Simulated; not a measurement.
# Angle-resolved view of PtSe2 on SnS2

Wanted: the spectral function of PtSe2 on SnS2 in each sheet's zone.

Method: DFT, PBEsol, plane-wave PAW, default files, scalar-relativistic, in the first sound run; inputs show where later runs differ.

This is a report of a sequence of runs, with most program output left out.

### 1. The structure

The cell holds 6 atoms: 2 Se, 1 Pt, 2 S and 1 Sn. Its edges and angles: a = 3.700 Å, b = 3.700 Å, c = 22.603 Å, α = 90.0°, β = 90.0°, γ = 120.0°. It derives from PtSe2 and SnS2. How the cell was made: stack; lower: SnS2; upper: PtSe2; cells lower: 1; cells upper: 1; strain percent: 0.65. Regions: upper, 3 atoms (2 Se and 1 Pt); lower, 3 atoms (2 S and 1 Sn). Vacuum lies along c.

### 2. Relaxation

The cut or typed positions aren't at rest, and spectra shift with geometry, so the relaxation comes first. A dipole correction cancels the field between unlike faces. A dispersion term is on, which sets the spacing of the sheets.

Input file input.yaml:

```yaml
crystal:
  lattice:
    - [3.69992344, 0.0, 0.0]
    - [-1.84996172, 3.2042276911, 0.0]
    - [0.0, 0.0, 22.6030643076]
  atoms:
    - { symbol: Se, position: [0.666666667, 0.333333334, 0.690307478] }
    - { symbol: Pt, position: [0.0, 0.0, 0.634319493] }
    - { symbol: Se, position: [0.333333333, 0.666666666, 0.578331509] }
    - { symbol: S, position: [0.666666667, 0.333333333, 0.438969874] }
    - { symbol: Sn, position: [0.333333333, 0.666666667, 0.374338898] }
    - { symbol: S, position: [0.0, 0.0, 0.309692522] }
kpoints:
  mp_grid: { grid: [12, 12, 1] }
scf:
  occupations: { method: fermi_dirac, width: 0.02 }
  n_extra_bands: 8
hamiltonian:
  xc: pbesol
  pseudopotentials: { kind: paw }
  dispersion: d3bj
output:
  forces: true
  write_potential: true
  volumetric_format: []
efield:
  axis: 3
  dipole_correction: true
relax:
  f_tol: 0.03
  max_steps: 45
```

On the command line:

```
$ dft run input.yaml --threads 4 --pin off --max-ram 12288MiB --backend cpu --events-out ev --progress --plain --runs-dir out
```

The job ended after 24 s (4 threads of Arm Neoverse V2, shared host; peak memory 0.53 GiB).

Relaxation path:

| step | energy less that of the first step (eV) | largest force component (eV/Å) |
| --- | --- | --- |
| 1 | 0.0000 | 0.3913 |
| 2 | -0.0497 | 0.3357 |
| 3 | -0.0880 | 0.1627 |
| 4 | -0.0897 | 0.0579 |
| 5 | -0.0899 | 0.0173 |

The run keeps the 6 symmetry operations that it works with, so distortions that break them were not tested.

The atoms that moved most (Å):

| atom | dx | dy | dz | length |
| --- | --- | --- | --- | --- |
| Se3 | 0.000 | 0.000 | -0.341 | 0.341 |
| S6 | 0.000 | 0.000 | 0.337 | 0.337 |
| Pt2 | 0.000 | 0.000 | -0.335 | 0.335 |
| Sn5 | 0.000 | 0.000 | 0.320 | 0.320 |
| S4 | 0.000 | 0.000 | 0.319 | 0.319 |
| Se1 | 0.000 | 0.000 | -0.300 | 0.300 |

The relaxed structure:

```xyz
6
Lattice="3.6999 0.0000 0.0000 -1.8500 3.2042 0.0000 0.0000 0.0000 22.6031" Properties=species:S:1:pos:R:3
Se    1.8500    1.0681   15.3033
Pt    0.0000    0.0000   14.0021
Se    0.0000    2.1362   12.7312
S     1.8500    1.0681   10.2407
Sn    0.0000    2.1362    8.7814
S     0.0000    0.0000    7.3372
```

Numbers from this step:

| Property | Result |
| --- | --- |
| free energy | -30955.8119 eV |
| energy at zero smearing | -30955.8111 eV |
| smearing term TS | 0.001556 eV |
| Fermi energy | 1.979 eV |
| symmetry operations | 6 |
| work function, upper face | 5.427 eV |
| work function, lower face | 5.370 eV |

The relaxation ends 15 meV an atom lower, with a largest force component of 0.017 eV/Å.

### 3. Effective bands

The two sheets share one cell, so nothing needs unfolding; each state is weighed by the sheet it lies on.

Input file input.yaml:

```yaml
crystal:
  lattice:
    - [3.69992344, 0.0, 0.0]
    - [-1.84996172, 3.2042276911, 0.0]
    - [0.0, 0.0, 22.6030643076]
  atoms:
    - { symbol: Se, position: [0.6666666667, 0.3333333333, 0.6770458828] }
    - { symbol: Pt, position: [0.0, 0.0, 0.6194798981] }
    - { symbol: Se, position: [0.3333333333, 0.6666666667, 0.5632493893] }
    - { symbol: S, position: [0.6666666667, 0.3333333333, 0.4530669005] }
    - { symbol: Sn, position: [0.3333333333, 0.6666666667, 0.388506935] }
    - { symbol: S, position: [0.0, 0.0, 0.3246107683] }
kpoints:
  mp_grid: { grid: [12, 12, 1] }
scf:
  occupations: { method: fermi_dirac, width: 0.02 }
  n_extra_bands: 9
hamiltonian:
  xc: pbesol
  pseudopotentials: { kind: paw }
output:
  forces: true
  write_potential: true
  volumetric_format: []
  efg: { contact_densities: true }
  dos:
    projected: true
    de: 0.05
    e_range: [-30, 12]
    method: { smearing: { sigma: 0.12, scheme: gaussian } }
  eigenstates:
    kpoints:
      - [-0.33333333, -0.33333333, 0.0]
      - [-0.36666667, -0.31666667, 0.0]
      - [-0.4, -0.3, 0.0]
      - [-0.43333333, -0.28333333, 0.0]
      - [-0.46666667, -0.26666667, 0.0]
      - [0.5, -0.25, 0.0]
      # [... 40 more points ...]
      - [-0.36666667, -0.36666667, 0.0]
      - [-0.35, -0.35, 0.0]
    e_range: [-6.0, 4.0]
    unfold:
      supercell_matrix: [[1, 1, 0], [-1, 0, 0], [0, 0, 1]]
      layers: { axis: 3, edges: [0.024918, 0.508157, 0.976738] }
efield:
  axis: 3
  dipole_correction: true
```

It took 24 s on 4 threads; peak memory 0.69 GiB.

Numbers from this step:

```
free energy                                    : -30954.1287 eV
energy at zero smearing                        : -30954.1279 eV
smearing term TS                               : 0.001557 eV
zero of energy                                 : valence-band maximum
share of occupied states in no projected shell : 0.0071 of the occupied states in the window
```

A(k,E), total over k along the path and E. Zero: top of the filled bands on the mesh.

Ten even steps from '0' (0.22 eV⁻¹) to '9' (4.50 eV⁻¹), each cell a mean:
```
542234533321112321123210123345
234444555432223333321000001332
333333322111221233200000001333
110000000000000011220000012111
000000001100000110022110120000
000001123332122332101222200000
000123334567777654310001000000
001221255445554456432100000000
232112431112221113543322223332
542135311124553222344334444456
445665334589997434466654544444
566754468877987754457776666655
444555566677678864324689764444
566545642363235575444589976655
432123212644444446655554554444
322232127765456754687644454333
665543589421111363334444445566
346777872100000135223444566533
345555531000000013543245667543
865555321000000012444432223678
776665554332223345676533333477
765556667777777776434322234566
```
Columns: k along the path (Å⁻¹) from 0 to 2.68; rows upwards: E (eV) from -5.66 to 1.93.

A(k,E), top over k along the path and E. Zero: top of the filled bands on the mesh.

Values in eV⁻¹, 12 rows by 16 columns, each cell a mean:
```
1.43 1.19 1.41 1.67 1.30 0.73 0.27 0.42 0.87 0.82 1.03 0.68 0.39 0.69 1.28 1.45
0.68 0.66 0.61 0.61 0.56 0.30 0.27 0.27 0.55 0.67 0.31 0.15 0.12 0.16 0.43 0.67
0.19 0.18 0.24 0.41 0.65 0.53 0.39 0.43 0.62 0.40 0.23 0.16 0.13 0.16 0.17 0.18
0.21 0.39 0.93 1.23 1.97 2.37 2.41 2.42 2.32 1.68 0.69 0.22 0.16 0.16 0.20 0.20
1.04 1.03 0.75 1.70 1.31 0.95 1.10 1.01 0.99 1.78 1.55 0.89 0.51 0.67 1.00 1.01
1.58 1.27 1.67 0.95 0.41 0.81 1.18 1.07 0.48 0.53 1.49 1.27 0.94 1.38 1.45 1.62
0.87 1.46 1.34 0.76 1.04 0.95 0.57 0.71 1.16 0.81 1.04 2.13 2.57 1.51 1.07 0.84
2.02 1.71 1.21 1.09 0.77 0.73 0.92 0.83 0.72 1.09 1.31 2.07 2.84 2.63 2.06 2.02
1.47 0.87 0.61 0.70 1.59 2.09 1.90 2.00 1.87 1.34 1.43 1.15 0.78 1.30 1.33 1.51
1.49 1.97 2.12 2.08 1.33 0.46 0.33 0.37 0.86 1.22 0.94 1.21 1.39 1.67 1.87 1.47
0.98 1.29 1.56 1.22 0.63 0.44 0.38 0.40 0.53 1.14 1.52 1.51 1.55 1.28 1.37 1.03
1.99 1.56 1.87 2.44 2.62 2.47 2.32 2.39 2.57 2.46 1.92 1.29 1.04 1.13 1.31 1.95
```
Columns: k along the path (Å⁻¹) from 0 to 2.68; rows upwards: E (eV) from -5.66 to 1.93.

A(k,E), bottom over k along the path and E. Zero: top of the filled bands on the mesh.

Values in eV⁻¹, 12 rows by 16 columns, each cell a mean:
```
0.58 0.46 0.56 0.71 0.76 0.81 0.73 0.77 0.73 0.43 0.22 0.13 0.10 0.13 0.29 0.57
0.63 0.76 0.76 0.67 0.54 0.47 0.74 0.58 0.60 0.91 0.47 0.15 0.12 0.27 0.81 0.64
0.13 0.13 0.13 0.15 0.22 0.22 0.20 0.20 0.23 0.27 0.81 0.89 0.69 0.88 0.27 0.13
0.08 0.11 0.17 0.22 0.28 0.43 0.47 0.48 0.35 0.28 0.27 0.44 0.65 0.28 0.11 0.08
0.19 0.21 0.20 0.25 0.23 0.35 0.59 0.47 0.32 0.32 0.39 0.49 0.48 0.44 0.29 0.19
0.70 0.74 0.87 0.78 1.04 1.80 2.48 2.01 1.34 1.28 1.24 1.13 1.22 0.83 0.64 0.70
1.52 1.34 1.23 1.76 2.39 2.47 3.08 3.04 2.04 1.21 1.12 1.10 0.99 1.34 1.48 1.52
0.51 0.63 0.88 1.22 0.86 1.75 0.79 1.23 1.91 1.64 0.76 0.70 0.73 0.64 0.56 0.50
0.35 0.54 1.01 0.62 1.55 0.53 0.18 0.26 0.94 1.13 1.76 1.60 1.40 1.05 0.67 0.37
0.52 1.09 0.97 1.35 0.77 0.13 0.09 0.10 0.38 0.83 0.51 0.75 0.96 1.21 0.94 0.51
2.02 1.26 1.03 0.83 0.18 0.10 0.09 0.09 0.13 0.50 0.66 0.36 0.34 0.54 1.29 2.02
1.25 1.19 0.88 0.37 0.25 0.26 0.27 0.26 0.25 0.30 0.68 0.73 0.41 0.55 1.05 1.24
```
Columns: k along the path (Å⁻¹) from 0 to 2.68; rows upwards: E (eV) from -5.66 to 1.93.

Peaks of A(k,E) at the labelled points: for each region the eleven nearest the zero at most, each over 6 % of that point's highest, and the highest may be left out; weight and spread sum the levels within three half widths or 0.3 eV, so near peaks share levels. Peaks of the spectral function, the first 40 of 59 rows:

| point | weight on | E (eV) | A (1/eV) | weight near the peak | rms spread of levels (eV) |
| --- | --- | --- | --- | --- | --- |
| K | total | -5.4 | 3.244 | 6 | 0.391 |
| K | total | -4.94 | 4.729 | 4 | 0.215 |
| K | total | -3.78 | 3.275 | 2 | 0.068 |
| K | total | -2.86 | 3.181 | 2 | 0.085 |
| K | total | -2.22 | 2.58 | 3 | 0.361 |
| K | total | -1.92 | 2.567 | 3 | 0.364 |
| K | total | -1.3 | 3.305 | 2 | 0.055 |
| K | total | 1.08 | 1.878 | 1 | 0 |
| K | total | 1.78 | 3.161 | 2 | 0.048 |
| K | top | -5.44 | 2.431 | 2.981 | 0.283 |
| K | top | -4.94 | 1.243 | 1.487 | 0.24 |
| K | top | -3.8 | 2.79 | 1.781 | 0.067 |
| K | top | -2.9 | 2.706 | 1.82 | 0.085 |
| K | top | -1.3 | 2.884 | 1.863 | 0.055 |
| K | top | 1.08 | 0.964 | 0.472 | 0 |
| K | top | 1.78 | 2.285 | 1.457 | 0.046 |
| K | bottom | -4.94 | 3.486 | 2.513 | 0.094 |
| K | bottom | -3.72 | 0.517 | 0.219 | 0.014 |
| K | bottom | -2.22 | 1.788 | 1.853 | 0.261 |
| K | bottom | -1.94 | 1.775 | 1.749 | 0.216 |
| K | bottom | 1.06 | 0.915 | 0.528 | 0 |
| K | bottom | 1.82 | 0.909 | 0.543 | 0.034 |
| Γ | total | -5.62 | 3.879 | 3 | 0.12 |
| Γ | total | -3.28 | 3.49 | 2 | 0 |
| Γ | total | -2.04 | 4.524 | 6 | 0.328 |
| Γ | total | -1.64 | 4.941 | 5 | 0.239 |
| Γ | total | -0.38 | 4.177 | 3 | 0.108 |
| Γ | total | 1.24 | 1.859 | 1 | 0 |
| Γ | top | -5.64 | 3.695 | 2.76 | 0.114 |
| Γ | top | -3.28 | 3.281 | 1.999 | 0 |
| Γ | top | -2.44 | 0.739 | 0.296 | 0.101 |
| Γ | top | -1.46 | 1.753 | 0.991 | 0.092 |
| Γ | top | -0.38 | 3.656 | 2.581 | 0.098 |
| Γ | top | 1.24 | 0.393 | 0.161 | 0 |
| Γ | bottom | -5.4 | 0.41 | 0.24 | 0.021 |
| Γ | bottom | -2.04 | 4.07 | 4.736 | 0.281 |
| Γ | bottom | -1.68 | 3.958 | 4.009 | 0.203 |
| Γ | bottom | -0.6 | 0.847 | 0.419 | 0.063 |
| Γ | bottom | 1.24 | 1.466 | 0.839 | 0 |
| M | total | -4.4 | 3.206 | 3 | 0.291 |

The DOS has structure finer than the step of the table below, so its rows give means over 1 eV, whole bins alone (the curve runs from -24.0 to 4.71 eV). Peaks (eV: height): total -22.1: 36.7, -12.8: 8.30, -5.3: 8.34, -2.7: 9.22; S 3p -5.6: 1.38, -4.5: 1.51, -3.4: 2.04, -1.9: 5.37; Pt 5d -5.3: 3.58, -3.5: 2.41, -2.7: 5.15, 2.1: 1.52; Se 4p -5.3: 2.87, -0.4: 2.51, 1.6: 2.24, 2.1: 3.48; S 3s -13.0: 1.63, -12.4: 4.96.

* holds the states left over by the projection beside any projected weight of its own. The DOS by E, zero at the top of the filled bands on the mesh; means over each step; 7 of 11 lines; values in states/eV/cell:

| E (eV) | total | S 3p | Pt 5d | Se 4p | S 3s | Se 4s | Sn 5p |
| --- | --- | --- | --- | --- | --- | --- | --- |
| -23 | 2.1e-4 | 0 | 0 | 0 | 0 | 0 | 0 |
| -22 | 10.00 | 0.0282 | 0 | 9.6e-5 | 0.0210 | 8.0e-6 | 0.00326 |
| -21 | 0 | 0 | 0 | 0 | 0 | 0 | 0 |
| -20 | 0 | 0 | 0 | 0 | 0 | 0 | 0 |
| -19 | 0 | 0 | 0 | 0 | 0 | 0 | 0 |
| -18 | 0 | 0 | 0 | 0 | 0 | 0 | 0 |
| -17 | 0 | 0 | 0 | 0 | 0 | 0 | 0 |
| -16 | 0 | 0 | 0 | 0 | 0 | 0 | 0 |
| -15 | 0.352 | 0.0105 | 5.5e-4 | 0.00345 | 0.153 | 0.0609 | 0.0205 |
| -14 | 1.61 | 0.0383 | 0.0116 | 0.0383 | 0.493 | 0.577 | 0.146 |
| -13 | 4.63 | 0.0335 | 0.232 | 0.0537 | 1.35 | 2.48 | 0.341 |
| -12 | 1.40 | 0.00865 | 0.0188 | 0.00573 | 0.992 | 0.231 | 0.101 |
| -11 | 0 | 0 | 0 | 0 | 0 | 0 | 0 |
| -10 | 0 | 0 | 0 | 0 | 0 | 0 | 0 |
| -9 | 0.0215 | 0.00788 | 2.1e-5 | 1.1e-4 | 4.7e-4 | 1.8e-5 | 8.4e-6 |
| -8 | 1.14 | 0.421 | 0.00121 | 0.00794 | 0.111 | 4.8e-4 | 0.00459 |
| -7 | 0.987 | 0.276 | 0.0707 | 0.157 | 0.164 | 0.00634 | 0.00512 |
| -6 | 3.01 | 0.493 | 0.905 | 1.07 | 0.0611 | 0.0469 | 0.208 |
| -5 | 4.84 | 0.903 | 1.70 | 1.53 | 0.0800 | 0.104 | 0.357 |
| -4 | 5.08 | 1.36 | 1.82 | 1.15 | 0.0657 | 0.102 | 0.450 |
| -3 | 4.85 | 1.54 | 2.12 | 0.649 | 0.0523 | 0.0592 | 0.268 |
| -2 | 5.99 | 3.46 | 1.03 | 1.18 | 0.0181 | 0.0731 | 0.0733 |
| -1 | 2.85 | 0.359 | 0.646 | 1.73 | 0.00802 | 0.0192 | 0.0104 |
| 0 | 1.58 | 0.283 | 0.159 | 0.925 | 0.0154 | 0.00521 | 0.0147 |
| 1 | 2.00 | 0.756 | 0.207 | 0.388 | 0.0214 | 0.0277 | 0.0437 |
| 2 | 3.51 | 0.203 | 0.885 | 2.01 | 0.0230 | 0.0699 | 0.0737 |
| 3 | 0.720 | 0.0819 | 0.0485 | 0.135 | 0.0712 | 0.00141 | 0.303 |
| 4 | 2.18 | 0.425 | 0.00781 | 0.0531 | 0.138 | 0.00438 | 1.17 |

Sums over each group's atoms; a table of it gives point samples, which can step over narrow peaks. DOS of the group against E, zero at the top of the filled bands on the mesh; 7 of 9 lines; values in states/eV:

| E (eV) | lower: S 3p | upper: Pt 5d | upper: Se 4p | lower: S 3s | upper: Se 4s | lower: Sn 5p | lower: Sn 5s |
| --- | --- | --- | --- | --- | --- | --- | --- |
| -22 | 0.0569 | 0 | 2.1e-4 | 0.0350 | 1.8e-5 | 0.00689 | 8.6e-4 |
| -20 | 0 | 0 | 0 | 0 | 0 | 0 | 0 |
| -18 | 0 | 0 | 0 | 0 | 0 | 0 | 0 |
| -16 | 0 | 0 | 0 | 0 | 0 | 0 | 0 |
| -14 | 0.0378 | 0.00814 | 0.0372 | 0.461 | 0.534 | 0.140 | 0.133 |
| -12 | 3.0e-4 | 4.2e-4 | 2.7e-4 | 0.0509 | 0.00345 | 0.00491 | 8.9e-4 |
| -10 | 0 | 0 | 0 | 0 | 0 | 0 | 0 |
| -8 | 0.451 | 0.00126 | 0.00865 | 0.120 | 4.3e-4 | 0.00521 | 0.609 |
| -6 | 0.182 | 0.419 | 0.788 | 0.0112 | 0.0451 | 0.0810 | 0.00385 |
| -4 | 1.39 | 2.04 | 1.48 | 0.0584 | 0.151 | 0.486 | 0.0232 |
| -2 | 4.86 | 0.860 | 1.02 | 0.0257 | 0.0717 | 0.0823 | 0.0102 |
| 0 | 0.260 | 0.107 | 0.740 | 0.0210 | 0.00412 | 0.0140 | 0.0961 |
| 2 | 0.225 | 1.16 | 2.63 | 0.0200 | 0.107 | 0.0734 | 0.0958 |
| 4 | 0.196 | 0.00233 | 0.0134 | 0.0642 | 0.00173 | 0.692 | 0.00233 |

Simulated valence spectra by photon energy, shown to 13 eV, since a deeper line would dwarf them at some energies; the 100 % can be that line's tail at the edge; this run's widths, added to any smearing of the DOS itself: Gaussian 0.2 eV, Lorentzian 0.05 eV. Intensity against binding energy, zero at the top of the filled bands on the mesh; values in % of the maximum within 13 eV:

| binding energy (eV) | 21.2 eV | 100 eV | 1486.7 eV | 2150 eV | 5950 eV |
| --- | --- | --- | --- | --- | --- |
| -1 | 0.267 | 0.193 | 0.216 | 0.205 | 0.193 |
| 0 | 10.6 | 5.40 | 7.19 | 6.64 | 6.01 |
| 1 | 35.4 | 23.0 | 26.9 | 25.7 | 23.8 |
| 2 | 47.4 | 46.9 | 37.2 | 34.2 | 30.6 |
| 3 | 30.5 | 30.8 | 29.2 | 28.8 | 28.3 |
| 4 | 66.7 | 59.8 | 61.7 | 60.7 | 60.1 |
| 5 | 42.2 | 35.1 | 37.9 | 37.2 | 36.8 |
| 6 | 21.2 | 15.6 | 18.3 | 17.8 | 18.0 |
| 7 | 1.89 | 2.84 | 3.44 | 3.42 | 4.70 |
| 8 | 1.90 | 3.84 | 4.82 | 4.93 | 8.08 |
| 9 | 0.129 | 0.168 | 0.201 | 0.198 | 0.246 |
| 10 | 0.0749 | 0.126 | 0.155 | 0.152 | 0.179 |
| 11 | 0.0521 | 0.181 | 0.229 | 0.227 | 0.285 |
| 12 | - | 1.27 | 1.77 | 1.75 | 2.24 |

Maxima picked by a test of local sharpness, so broad peaks and shoulders can be missing; peaks within 0.45 eV of a curve's cut are left out. Valence peaks, by row, the first 40 of 53 rows:

| photon energy (eV) | binding energy (eV) | height (% of the maximum within 13 eV) | main shell | its share (%) |
| --- | --- | --- | --- | --- |
| 21.2 | 6.511 | 15.32 | Se 4p | 51.48 |
| 21.2 | 5.311 | 95.75 | Pt 5d | 63.71 |
| 21.2 | 4.011 | 67.65 | Pt 5d | 62.14 |
| 21.2 | 3.511 | 59.61 | Pt 5d | 72.59 |
| 21.2 | 2.661 | 100 | Pt 5d | 79.29 |
| 21.2 | 2.161 | 48.61 | Pt 5d | 44.57 |
| 21.2 | 1.661 | 48.45 | Se 4p | 42.19 |
| 21.2 | 0.6115 | 43.44 | Se 4p | 69.55 |
| 100 | 22.06 | 191.7 | Sn 4d | 99.68 |
| 100 | 12.76 | 62.71 | Se 4s | 74.53 |
| 100 | 8.161 | 4.95 | S 3p | 62.04 |
| 100 | 6.561 | 12.43 | Pt 5d | 50.53 |
| 100 | 5.311 | 82.13 | Pt 5d | 80.45 |
| 100 | 4.011 | 60.59 | Pt 5d | 75.16 |
| 100 | 3.511 | 59.84 | Pt 5d | 78.33 |
| 100 | 2.661 | 100 | Pt 5d | 85.89 |
| 100 | 2.061 | 47.14 | Pt 5d | 44.59 |
| 100 | 1.011 | 23.14 | Pt 5d | 64.09 |
| 100 | 0.6615 | 24.01 | Pt 5d | 57.97 |
| 1487 | 22.06 | 670.8 | Sn 4d | 99.92 |
| 1487 | 14.01 | 12.26 | Se 4s | 52.15 |
| 1487 | 12.81 | 68.86 | Se 4s | 68.99 |
| 1487 | 8.161 | 6.25 | Sn 5s | 60.44 |
| 1487 | 6.511 | 14.84 | Pt 5d | 44.01 |
| 1487 | 5.311 | 88.63 | Pt 5d | 74.74 |
| 1487 | 4.011 | 62.5 | Pt 5d | 73.04 |
| 1487 | 3.511 | 58.03 | Pt 5d | 80.97 |
| 1487 | 2.661 | 100 | Pt 5d | 86.11 |
| 1487 | 1.661 | 37.45 | Pt 5d | 54.26 |
| 1487 | 0.6615 | 30.39 | Se 4p | 51.41 |
| 2150 | 22.06 | 536.4 | Sn 4d | 99.91 |
| 2150 | 14.01 | 12.57 | Se 4s | 53.29 |
| 2150 | 12.81 | 70.51 | Se 4s | 69.97 |
| 2150 | 8.161 | 6.411 | Sn 5s | 67.52 |
| 2150 | 6.511 | 14.42 | Pt 5d | 46.18 |
| 2150 | 5.311 | 87.6 | Pt 5d | 77.11 |
| 2150 | 4.011 | 61.51 | Pt 5d | 75.68 |
| 2150 | 3.511 | 57.49 | Pt 5d | 83.35 |
| 2150 | 2.661 | 100 | Pt 5d | 87.8 |
| 2150 | 1.661 | 35.01 | Pt 5d | 59.19 |

From the Fermi level. Table of planar mean, electrostatic potential by z:

| z (Å) | planar mean, electrostatic potential (eV) |
| --- | --- |
| 0 | 5.40 |
| 1 | 5.37 |
| 2 | 5.37 |
| 3 | 5.37 |
| 4 | 5.37 |
| 5 | 5.34 |
| 6 | 4.75 |
| 7 | -3.72 |
| 8 | -5.95 |
| 9 | -2.84 |
| 10 | -6.13 |
| 11 | 1.36 |
| 12 | 0.0818 |
| 13 | -4.69 |
| 14 | -13.0 |
| 15 | -4.62 |
| 16 | -0.0519 |
| 17 | 5.12 |
| 18 | 5.41 |
| 19 | 5.43 |
| 20 | 5.43 |
| 21 | 5.43 |
| 22 | 5.41 |

Shapes are the site's partial DOS without matrix elements, which overweights lines from ligand s bands. The intensity by emission energy less the core level's binding energy, zero at the top of the filled bands on the mesh; read off at these points; 7 of 11 lines; values in % of the unpolarised maximum:

| emission energy less the core level's binding energy (eV) | Se K-beta valence | Se K-beta valence, E along x | Se K-beta valence, E along y | Se K-beta valence, E along z | Se L3-N1 | Pt L-beta5 | S K-beta |
| --- | --- | --- | --- | --- | --- | --- | --- |
| -23.0 | 0.876 | 0.867 | 0.867 | 0.895 | 0.379 | 2.60 | 0.190 |
| -22.0 | 0.981 | 0.970 | 0.970 | 1.00 | 0.468 | 2.91 | 0.975 |
| -21.0 | 1.10 | 1.09 | 1.09 | 1.13 | 0.593 | 3.29 | 0.181 |
| -20.0 | 1.26 | 1.24 | 1.24 | 1.29 | 0.776 | 3.76 | 0.141 |
| -19.0 | 1.45 | 1.43 | 1.43 | 1.50 | 1.06 | 4.34 | 0.148 |
| -18.0 | 1.70 | 1.66 | 1.66 | 1.78 | 1.55 | 5.09 | 0.169 |
| -17.0 | 2.05 | 1.98 | 1.98 | 2.19 | 2.49 | 6.07 | 0.203 |
| -16.0 | 2.60 | 2.45 | 2.45 | 2.89 | 4.75 | 7.39 | 0.272 |
| -15.0 | 3.59 | 3.25 | 3.25 | 4.27 | 13.3 | 9.17 | 0.642 |
| -14.0 | 5.04 | 4.47 | 4.47 | 6.20 | 41.6 | 11.4 | 1.40 |
| -13.0 | 5.96 | 5.38 | 5.38 | 7.12 | 96.8 | 13.7 | 1.40 |
| -12.0 | 6.03 | 5.77 | 5.77 | 6.54 | 35.5 | 15.8 | 0.786 |
| -11.0 | 6.83 | 6.91 | 6.91 | 6.69 | 9.11 | 18.4 | 0.755 |
| -10.0 | 9.01 | 9.36 | 9.36 | 8.31 | 4.09 | 22.6 | 1.15 |
| -9.0 | 13.3 | 14.1 | 14.1 | 11.8 | 2.43 | 29.4 | 2.95 |
| -8.0 | 22.3 | 24.1 | 24.1 | 18.8 | 1.83 | 40.3 | 12.9 |
| -7.0 | 42.8 | 47.0 | 47.0 | 34.4 | 2.07 | 56.0 | 10.9 |
| -6.0 | 76.7 | 83.5 | 83.5 | 63.0 | 3.93 | 75.0 | 17.1 |
| -5.0 | 95.4 | 100 | 100 | 86.2 | 5.76 | 91.2 | 30.4 |
| -4.0 | 90.6 | 91.7 | 91.7 | 88.5 | 5.85 | 99.4 | 45.4 |
| -3.0 | 85.6 | 85.6 | 85.6 | 85.7 | 4.32 | 97.7 | 52.5 |
| -2.0 | 95.0 | 89.3 | 89.3 | 107 | 4.16 | 86.1 | 99.7 |
| -1.3 | 100.0 | 90.1 | 90.1 | 120 | 2.56 | 74.1 | 38.6 |
| -1.0 | 98.8 | 88.1 | 88.1 | 120 | 1.98 | 68.6 | 23.5 |
| 0.0 | 70.4 | 61.6 | 61.6 | 88.1 | 0.865 | 51.0 | 7.54 |
| 1.0 | 34.7 | 30.6 | 30.6 | 43.0 | 0.458 | 36.6 | 2.45 |

Recipe: projected DOS times atomic cross section and asymmetry factor (unpolarised light, 60° from the beam), occupied states only, Fermi edge at 300 K, a Lorentzian width of 0.05 eV growing by 0 eV per eV of binding energy, and a resolution of 0.2 eV. Each atom is damped by exp[−depth/(λ cos θ)], θ = 45° from the normal, λ from the universal curve. Curves are cut 10 eV under the photon energy, above any shell that the free atom's threshold puts out of reach, or at the lower edge of the window: 11.2 eV at 21.2 eV, 24 eV at 100 eV, 24 eV at 1486.7 eV, 24 eV at 2150 eV and 24 eV at 5950 eV. A star in tables and legends marks shells that hold the states left over by the projection (0.7 % of the filled ones), a stand-in for orbitals that the files don't project on. Matrix elements of the solid and inelastic losses aren't modelled, nor non-dipole terms, which matter above 3 keV.

(Continued in part 2 of 2.)

[Logs are printed without paths, hosts, clocks, repeated set-up lines and the standing remarks that a program may print on its own settings, such as how far it seeks lower states.]

[Hosts, paths, dates, database ids (printed as entryN), source tags and the programs' standing remarks are cut or masked in the printed files.]

[Maps of the electrostatic potential energy from the program leave out the sawtooth potential of an applied field or a dipole correction, so their vacuum need not be flat; work functions include it.]
